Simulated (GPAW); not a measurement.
# Cl-SnSn-Cl chair monolayer: work function by functional and basis

Wanted: work functions and dipole of Cl-SnSn-Cl chair monolayer, with the cost of each level.

Main program and level: GPAW 26.7.0; GPAW, PAW setups; layer in a repeated cell with vacuum, relaxation of atoms and in-plane cell, in the first sound run; inputs show where later runs differ.

Most raw output is cut from this account.

### 1. The structure

The cell holds 4 atoms: 2 Cl and 2 Sn. Cell: a = 4.587 Å, b = 4.587 Å, c = 19.747 Å, α = 90.0°, β = 90.0°, γ = 120.0°. Vacuum lies along c.

### 2. Relaxation

The atoms are relaxed first, since the surface dipole, and with it the work function, follows the positions of the outer layers.

The input, run.py:

```python
import json
import numpy as np
from ase import Atoms
from ase.filters import FrechetCellFilter
from ase.optimize import BFGS
from gpaw import GPAW, PW

slab = Atoms(
    ['Cl', 'Sn', 'Sn', 'Cl'],
    positions=[
        [2.29350, 1.32415, 7.00000],
        [2.29350, 1.32415, 9.41000],
        [-0.00000, 2.64831, 10.33667],
        [-0.00000, 2.64831, 12.74667]],
    cell=[[4.587, 0.0, 0.0], [-2.2935, 3.97246, 0.0], [0.0, 0.0, 19.7467]],
    pbc=[True, True, True])

slab.calc = GPAW(mode=PW(600), xc='PBE', kpts={'size': (9, 9, 1), 'gamma': True},
                 occupations={'name': 'fermi-dirac', 'width': 0.05}, nbands='200%',
                 convergence={'density': 1e-05}, maxiter=200,
                 symmetry={'tolerance': 1e-3}, txt='slab.txt')
result = {}
# The in-plane cell is free; stress needs a cell that repeats along all three vectors
path = []
opt = BFGS(FrechetCellFilter(slab, mask=[1, 1, 0, 0, 0, 1]), maxstep=0.2)
opt.attach(lambda: path.append((slab.get_potential_energy(), slab.positions.tolist(), slab.get_forces().tolist())))
result['relaxed'] = bool(opt.run(fmax=0.02, steps=45))
result['path'] = path
result['cell'] = slab.cell.tolist()
print('in-plane lattice', slab.cell.cellpar().round(4)[[0, 1, 5]])
energy = slab.get_potential_energy()
fermi = slab.calc.get_fermi_level()
v = slab.calc.get_electrostatic_potential().mean((0, 1)) - fermi
n = slab.calc.get_pseudo_density().mean((0, 1))
L = slab.cell[2, 2]
z = np.arange(len(v)) * L / len(v)
low, high = slab.positions[:, 2].min(), slab.positions[:, 2].max()
below, above = np.interp([low - 4.8, high + 4.8], z, v)
slopes = [np.interp(x, z, np.gradient(v, z)) for x in (low - 4.8, high + 4.8)]
eps = np.array([[slab.calc.get_eigenvalues(k, s) for k in range(len(slab.calc.get_ibz_k_points()))]
                for s in range(slab.calc.get_number_of_spins())]) - fermi
top, bottom = eps[eps < 0].max(), eps[eps > 0].min()
dipole = slab.get_dipole_moment()[2]
print(f'energy {energy:.4f} eV, Fermi level {fermi:.4f} eV, dipole {dipole:.5f} e A')
print(f'potential 4.8 A off the faces, from the Fermi level: lower {below:.4f} eV, upper {above:.4f} eV')
print(f'slope of the potential there: lower {slopes[0]:.5f}, upper {slopes[1]:.5f} eV/A')
print(f'nearest levels on the mesh: {top:.4f} and {bottom:.4f} eV')
print('magnetic moment', round(slab.get_magnetic_moment(), 3))
result.update(energy=energy, fermi=fermi, dipole=dipole, below=below, above=above, slopes=slopes, edges=[top, bottom],
              z=z.tolist(), v=v.tolist(), n=n.tolist(), positions=slab.positions.tolist(),
              forces=slab.get_forces(apply_constraint=False).tolist(), moments=slab.get_magnetic_moments().tolist())
json.dump(result, open('result.json', 'w'))
```

On the command line:

```bash
$ OMP_NUM_THREADS=1 OPENBLAS_NUM_THREADS=1 python run.py
```

Run time: 20 min. Hardware: 1 thread of Arm Neoverse V2, shared host; peak memory 0.68 GiB.

This step gave:

```
dipole along the normal                    : -4.01e-4 e·Å
levels nearest the Fermi level on the mesh : -0.02563, 0.7287 eV from the Fermi level
```

The electrostatic potential energy of an electron (without an applied field's), less the Fermi level, planar mean by z:

z (Å), electrostatic potential energy of an electron (without an applied field's), less the Fermi level, planar mean (eV) and a bar from the least value:
```
      0.0        6.4 ##############################
      0.5        6.4 ##############################
      1.0        6.4 ##############################
      1.5        6.4 ##############################
      2.0        6.4 ##############################
      2.5        6.4 ##############################
      3.0        6.4 ##############################
      3.5        6.4 ##############################
      4.0        6.4 ##############################
      4.5        6.4 ##############################
      5.0        6.4 ##############################
      5.5        6.3 ##############################
      6.0        6.0 #############################
      6.5        4.3 ###########################
      7.0       -2.1 ################
      7.5        0.0 ####################
      8.0        3.7 ##########################
      8.5        2.3 #######################
      9.0       -2.9 ###############
      9.5      -10.8 ###
     10.0      -12.4 
     10.5       -7.1 #########
     11.0        0.3 ####################
     11.5        3.4 #########################
     12.0        2.7 ########################
     12.5       -3.2 ###############
     13.0        1.7 #######################
     13.5        5.5 #############################
     14.0        6.2 ##############################
     14.5        6.4 ##############################
     15.0        6.4 ##############################
     15.5        6.4 ##############################
     16.0        6.4 ##############################
     16.5        6.4 ##############################
     17.0        6.4 ##############################
     17.5        6.4 ##############################
     18.0        6.4 ##############################
     18.5        6.4 ##############################
     19.0        6.4 ##############################
     19.5        6.4 ##############################
```

The pseudo valence density, planar mean oscillates, so the rows of the table below give means over windows of 1 Å about each position, cut where the curve ends. Its maxima inside the range that stand out by 2 % of the span (Å: e/Å³): 7.4: 0.227, 9.7: 0.833, 10.0: 0.833, 12.3: 0.227. Its minima: 8.3: 0.0734, 9.9: 0.796, 11.5: 0.0734.

The pseudo valence density, planar mean by z; means over each step:

```csv
z (Å),"pseudo valence density, planar mean (e/Å³)"
4,4.0e-5
5,0.00126
6,0.0393
7,0.204
8,0.124
9,0.328
10,0.776
11,0.181
12,0.160
13,0.171
14,0.0176
15,5.2e-4
16,1.6e-5
```

The relaxation lowered the energy of the cell by 0.241 eV (energies extrapolated to zero smearing; the optimiser's log prints free energies). The largest force left on a free atom is 0.0055 eV/Å.

### 3. Plane waves, PBE

With the geometry fixed, the planar mean of the potential gives the vacuum level on each side.

This step: GPAW, PAW setups; slab in vacuum (GPAW 26.7.0).

The cell differs from the one that the last finished run ended in (c 19.747 → 19.418 Å).

Changes to run.py since step 2:

```diff
@@ -3,4 +3,2 @@
 from ase import Atoms
-from ase.filters import FrechetCellFilter
-from ase.optimize import BFGS
 from gpaw import GPAW, PW
@@ -10,22 +8,15 @@
     positions=[
-        [2.29350, 1.32415, 7.00000],
-        [2.29350, 1.32415, 9.41000],
-        [-0.00000, 2.64831, 10.33667],
-        [-0.00000, 2.64831, 12.74667]],
-    cell=[[4.587, 0.0, 0.0], [-2.2935, 3.97246, 0.0], [0.0, 0.0, 19.7467]],
-    pbc=[True, True, True])
+        [2.45986, 1.42020, 7.00000],
+        [2.45986, 1.42020, 9.37320],
+        [0.00000, 2.84040, 10.04461],
+        [0.00000, 2.84040, 12.41781]],
+    cell=[[4.91972, -0.0, 0.0], [-2.45986, 4.2606, 0.0], [0.0, 0.0, 19.4178]],
+    pbc=[True, True, False])
 
-slab.calc = GPAW(mode=PW(600), xc='PBE', kpts={'size': (9, 9, 1), 'gamma': True},
+slab.calc = GPAW(mode=PW(400), xc='PBE', kpts={'size': (9, 9, 1), 'gamma': True},
                  occupations={'name': 'fermi-dirac', 'width': 0.05}, nbands='200%',
                  convergence={'density': 1e-05}, maxiter=200,
+                 poissonsolver={'dipolelayer': 'xy'},
                  symmetry={'tolerance': 1e-3}, txt='slab.txt')
 result = {}
-# The in-plane cell is free; stress needs a cell that repeats along all three vectors
-path = []
-opt = BFGS(FrechetCellFilter(slab, mask=[1, 1, 0, 0, 0, 1]), maxstep=0.2)
-opt.attach(lambda: path.append((slab.get_potential_energy(), slab.positions.tolist(), slab.get_forces().tolist())))
-result['relaxed'] = bool(opt.run(fmax=0.02, steps=45))
-result['path'] = path
-result['cell'] = slab.cell.tolist()
-print('in-plane lattice', slab.cell.cellpar().round(4)[[0, 1, 5]])
 energy = slab.get_potential_energy()
```

It took 65 s on 1 thread; peak memory 0.29 GiB.

Numbers from this step:

| Item | Value |
| --- | --- |
| dipole along the normal | 2.23e-4 e·Å |
| levels nearest the Fermi level on the mesh | -0.02559, 0.7259 eV from the Fermi level |
| upper work function | 6.395 eV |
| lower work function | 6.396 eV |

The electrostatic potential energy of an electron (without an applied field's), less the Fermi level, planar mean by z:

| z (Å) | electrostatic potential energy of an electron (without an applied field's), less the Fermi level, planar mean (eV) |
| --- | --- |
| 0.0 | 6.40 |
| 0.5 | 6.40 |
| 1.0 | 6.40 |
| 1.5 | 6.40 |
| 2.0 | 6.40 |
| 2.5 | 6.40 |
| 3.0 | 6.40 |
| 3.5 | 6.40 |
| 4.0 | 6.40 |
| 4.5 | 6.39 |
| 5.0 | 6.38 |
| 5.5 | 6.28 |
| 6.0 | 5.73 |
| 6.5 | 2.76 |
| 7.0 | -3.44 |
| 7.5 | 1.96 |
| 8.0 | 3.60 |
| 8.5 | 1.04 |
| 9.0 | -5.67 |
| 9.5 | -12.1 |
| 10.0 | -11.6 |
| 10.5 | -4.28 |
| 11.0 | 1.71 |
| 11.5 | 3.68 |
| 12.0 | 1.07 |
| 12.5 | -3.05 |
| 13.0 | 3.59 |
| 13.5 | 5.90 |
| 14.0 | 6.31 |
| 14.5 | 6.38 |
| 15.0 | 6.39 |
| 15.5 | 6.39 |
| 16.0 | 6.39 |
| 16.5 | 6.39 |
| 17.0 | 6.39 |
| 17.5 | 6.39 |
| 18.0 | 6.39 |
| 18.5 | 6.39 |
| 19.0 | 6.40 |

Pseudo valence density, planar mean against z:

```csv
z (Å),"pseudo valence density, planar mean (e/Å³)"
0.00,0
0.43,0
1.08,0
1.51,0
2.16,0
2.59,1.0e-6
3.02,2.2e-6
3.67,1.2e-5
4.10,5.6e-5
4.75,5.4e-4
5.18,0.00246
5.61,0.0114
6.26,0.100
6.69,0.222
7.34,0.222
7.77,0.119
8.20,0.0717
8.85,0.244
9.28,0.766
9.92,0.842
10.36,0.483
11.00,0.0843
11.43,0.0838
11.87,0.175
12.51,0.217
12.95,0.169
13.59,0.0243
14.02,0.00526
14.46,0.00115
15.10,1.2e-4
15.53,2.9e-5
16.18,2.5e-6
16.61,0
17.04,0
17.69,0
18.12,0
18.77,0
19.20,0
```

The potential is flat to 5.6e-5 eV/Å where it is read, so the vacuum is wide enough.

### 4. Self-consistent run: xc = "revPBE"

The same geometry under revPBE, to see how far the functional moves the levels against the vacuum.

Changes to run.py since step 3:

```diff
@@ -15,3 +15,3 @@
 
-slab.calc = GPAW(mode=PW(400), xc='PBE', kpts={'size': (9, 9, 1), 'gamma': True},
+slab.calc = GPAW(mode=PW(400), xc='revPBE', kpts={'size': (9, 9, 1), 'gamma': True},
                  occupations={'name': 'fermi-dirac', 'width': 0.05}, nbands='200%',
```

Run time: 65 s. Hardware: 1 thread; peak memory 0.29 GiB.

This step gave:

| Property | Result |
| --- | --- |
| levels nearest the Fermi level on the mesh | -0.02571, 0.7508 eV from the Fermi level |
| upper work function | 6.338 eV |
| lower work function | 6.339 eV |

Electrostatic potential energy of an electron (without an applied field's), less the Fermi level, planar mean against z:

```csv
z (Å),"electrostatic potential energy of an electron (without an applied field's), less the Fermi level, planar mean (eV)"
0.0,6.34
0.5,6.34
1.0,6.34
1.5,6.34
2.0,6.34
2.5,6.34
3.0,6.34
3.5,6.34
4.0,6.34
4.5,6.33
5.0,6.32
5.5,6.23
6.0,5.68
6.5,2.70
7.0,-3.50
7.5,1.88
8.0,3.51
8.5,0.938
9.0,-5.76
9.5,-12.2
10.0,-11.7
10.5,-4.37
11.0,1.61
11.5,3.59
12.0,0.994
12.5,-3.12
13.0,3.54
13.5,5.85
14.0,6.25
14.5,6.32
15.0,6.33
15.5,6.34
16.0,6.34
16.5,6.34
17.0,6.34
17.5,6.34
18.0,6.34
18.5,6.34
19.0,6.34
```

The pseudo valence density, planar mean by z:

```csv
z (Å),"pseudo valence density, planar mean (e/Å³)"
0.00,0
0.43,0
1.08,0
1.51,0
2.16,0
2.59,1.1e-6
3.02,2.3e-6
3.67,1.3e-5
4.10,5.8e-5
4.75,5.5e-4
5.18,0.00245
5.61,0.0113
6.26,0.100
6.69,0.222
7.34,0.222
7.77,0.119
8.20,0.0713
8.85,0.243
9.28,0.766
9.92,0.842
10.36,0.483
11.00,0.0837
11.43,0.0836
11.87,0.175
12.51,0.217
12.95,0.170
13.59,0.0242
14.02,0.00521
14.46,0.00115
15.10,1.3e-4
15.53,3.0e-5
16.18,2.7e-6
16.61,0
17.04,0
17.69,0
18.12,0
18.77,0
19.20,0
```

Force by atom:

```
atom  x (eV/Å)  y (eV/Å)  z (eV/Å)   size
 Cl1     0.000     0.000    -0.148  0.148
 Sn2     0.000     0.000     0.044  0.044
 Sn3     0.000     0.000    -0.044  0.044
 Cl4     0.000     0.000     0.148  0.148
```

The upper face's work function is 6.338 eV, against 6.395 eV in the first plane-wave PBE run at this geometry.

### 5. Self-consistent run: xc = "LDA"

The same geometry under LDA, to see how far the functional moves the levels against the vacuum.

Changes to run.py since step 4:

```diff
@@ -15,3 +15,3 @@
 
-slab.calc = GPAW(mode=PW(400), xc='revPBE', kpts={'size': (9, 9, 1), 'gamma': True},
+slab.calc = GPAW(mode=PW(400), xc='LDA', kpts={'size': (9, 9, 1), 'gamma': True},
                  occupations={'name': 'fermi-dirac', 'width': 0.05}, nbands='200%',
```

Wall time 65 s (1 thread); peak memory 0.28 GiB.

This step gave:

| Property | Result |
| --- | --- |
| dipole along the normal | 2.24e-4 e·Å |
| levels nearest the Fermi level on the mesh | -0.02597, 0.6542 eV from the Fermi level |
| upper work function | 6.561 eV |
| lower work function | 6.562 eV |

The upper face's work function is 6.561 eV, against 6.395 eV in the first plane-wave PBE run at this geometry.

### 6. Self-consistent run: xc = "vdW-DF2"

The same geometry under vdW-DF2, to see how far the functional moves the levels against the vacuum (the van der Waals functionals take revPBE setups).

Changes to run.py since step 5:

```diff
@@ -15,3 +15,3 @@
 
-slab.calc = GPAW(mode=PW(400), xc='LDA', kpts={'size': (9, 9, 1), 'gamma': True},
+slab.calc = GPAW(mode=PW(400), xc='vdW-DF2', kpts={'size': (9, 9, 1), 'gamma': True},
                  occupations={'name': 'fermi-dirac', 'width': 0.05}, nbands='200%',
```

The job ended after 77 s (1 thread; peak memory 0.55 GiB).

This step gave:

```
dipole along the normal                    : 2.23e-4 e·Å
levels nearest the Fermi level on the mesh : -0.02410, 0.6515 eV from the Fermi level
upper work function                        : 6.690 eV
lower work function                        : 6.691 eV
```

The electrostatic potential energy of an electron (without an applied field's), less the Fermi level, planar mean by z:

```csv
z (Å),"electrostatic potential energy of an electron (without an applied field's), less the Fermi level, planar mean (eV)"
0.0,6.69
0.5,6.69
1.0,6.69
1.5,6.69
2.0,6.69
2.5,6.69
3.0,6.69
3.5,6.69
4.0,6.69
4.5,6.69
5.0,6.67
5.5,6.57
6.0,5.99
6.5,2.98
7.0,-3.25
7.5,2.07
8.0,3.61
8.5,0.981
9.0,-5.74
9.5,-12.2
10.0,-11.6
10.5,-4.35
11.0,1.66
11.5,3.70
12.0,1.20
12.5,-2.86
13.0,3.82
13.5,6.16
14.0,6.59
14.5,6.67
15.0,6.69
15.5,6.69
16.0,6.69
16.5,6.69
17.0,6.69
17.5,6.69
18.0,6.69
18.5,6.69
19.0,6.69
```

The upper face's work function is 6.690 eV, against 6.395 eV in the first plane-wave PBE run at this geometry.

### 7. Self-consistent run: xc = "RPBE"

The same geometry under RPBE, to see how far the functional moves the levels against the vacuum.

Changes to run.py since step 6:

```diff
@@ -15,3 +15,3 @@
 
-slab.calc = GPAW(mode=PW(400), xc='vdW-DF2', kpts={'size': (9, 9, 1), 'gamma': True},
+slab.calc = GPAW(mode=PW(400), xc='RPBE', kpts={'size': (9, 9, 1), 'gamma': True},
                  occupations={'name': 'fermi-dirac', 'width': 0.05}, nbands='200%',
```

Wall time 65 s (1 thread); peak memory 0.29 GiB.

This step gave:

```yaml
levels_nearest_the_fermi_level_on_the_mesh: -0.02574, 0.7579 eV from the Fermi level
upper_work_function: 6.352 eV
lower_work_function: 6.353 eV
```

Table of electrostatic potential energy of an electron (without an applied field's), less the Fermi level, planar mean by z:

```csv
z (Å),"electrostatic potential energy of an electron (without an applied field's), less the Fermi level, planar mean (eV)"
0,6.35
1,6.35
2,6.35
3,6.35
4,6.35
5,6.33
6,5.68
7,-3.51
8,3.48
9,-5.79
10,-11.7
11,1.58
12,0.980
13,3.54
14,6.26
15,6.35
16,6.35
17,6.35
18,6.35
19,6.35
```

The upper face's work function is 6.352 eV, against 6.395 eV in the first plane-wave PBE run at this geometry.

### 8. OptPBE vdW: xc = "optPBE-vdW"

The same geometry under optPBE-vdW, to see how far the functional moves the levels against the vacuum (the van der Waals functionals take revPBE setups).

Changes to run.py since step 7:

```diff
@@ -15,3 +15,3 @@
 
-slab.calc = GPAW(mode=PW(400), xc='RPBE', kpts={'size': (9, 9, 1), 'gamma': True},
+slab.calc = GPAW(mode=PW(400), xc='optPBE-vdW', kpts={'size': (9, 9, 1), 'gamma': True},
                  occupations={'name': 'fermi-dirac', 'width': 0.05}, nbands='200%',
```

It took 76 s on 1 thread; peak memory 0.55 GiB.

Numbers from this step:

| Quantity | Value |
| --- | --- |
| levels nearest the Fermi level on the mesh | -0.02478, 0.7061 eV from the Fermi level |
| upper work function | 6.559 eV |
| lower work function | 6.560 eV |

Electrostatic potential energy of an electron (without an applied field's), less the Fermi level, planar mean against z:

| z (Å) | electrostatic potential energy of an electron (without an applied field's), less the Fermi level, planar mean (eV) |
| --- | --- |
| 0 | 6.56 |
| 1 | 6.56 |
| 2 | 6.56 |
| 3 | 6.56 |
| 4 | 6.56 |
| 5 | 6.54 |
| 6 | 5.87 |
| 7 | -3.35 |
| 8 | 3.61 |
| 9 | -5.68 |
| 10 | -11.6 |
| 11 | 1.70 |
| 12 | 1.14 |
| 13 | 3.71 |
| 14 | 6.46 |
| 15 | 6.56 |
| 16 | 6.56 |
| 17 | 6.56 |
| 18 | 6.56 |
| 19 | 6.56 |

The upper face's work function is 6.559 eV, against 6.395 eV in the first plane-wave PBE run at this geometry.

### 9. Real-space grid: mode = "fd"

A real-space grid is a second complete basis, so it checks the plane-wave result.

Changes to run.py since step 8:

```diff
@@ -3,3 +3,3 @@
 from ase import Atoms
-from gpaw import GPAW, PW
+from gpaw import GPAW
 
@@ -15,3 +15,3 @@
 
-slab.calc = GPAW(mode=PW(400), xc='optPBE-vdW', kpts={'size': (9, 9, 1), 'gamma': True},
+slab.calc = GPAW(mode='fd', h=0.18, xc='PBE', kpts={'size': (9, 9, 1), 'gamma': True},
                  occupations={'name': 'fermi-dirac', 'width': 0.05}, nbands='200%',
```

The job ended after 4.3 min (1 thread; peak memory 1 GiB).

Numbers from this step:

- dipole along the normal: 1.78e-4 e·Å
- levels nearest the Fermi level on the mesh: -0.02555, 0.7292 eV from the Fermi level
- upper work function: 6.395 eV
- lower work function: 6.396 eV

Electrostatic potential energy of an electron (without an applied field's), less the Fermi level, planar mean against z:

```csv
z (Å),"electrostatic potential energy of an electron (without an applied field's), less the Fermi level, planar mean (eV)"
0,6.40
1,6.40
2,6.40
3,6.40
4,6.40
5,6.38
6,5.74
7,-3.45
8,3.62
9,-5.66
10,-11.6
11,1.70
12,1.07
13,3.61
14,6.31
15,6.39
16,6.39
17,6.39
18,6.39
19,6.39
```

The upper face's work function is 6.395 eV, against 6.395 eV in the first plane-wave PBE run at this geometry.

(Continued in part 2 of 2.)

[Logs are printed without paths, hosts, clocks, repeated set-up lines and the standing remarks that a program may print on its own settings, such as how far it seeks lower states.]

[Hosts, paths, dates, database ids (printed as entryN), source tags and the programs' standing remarks are cut or masked in the printed files.]
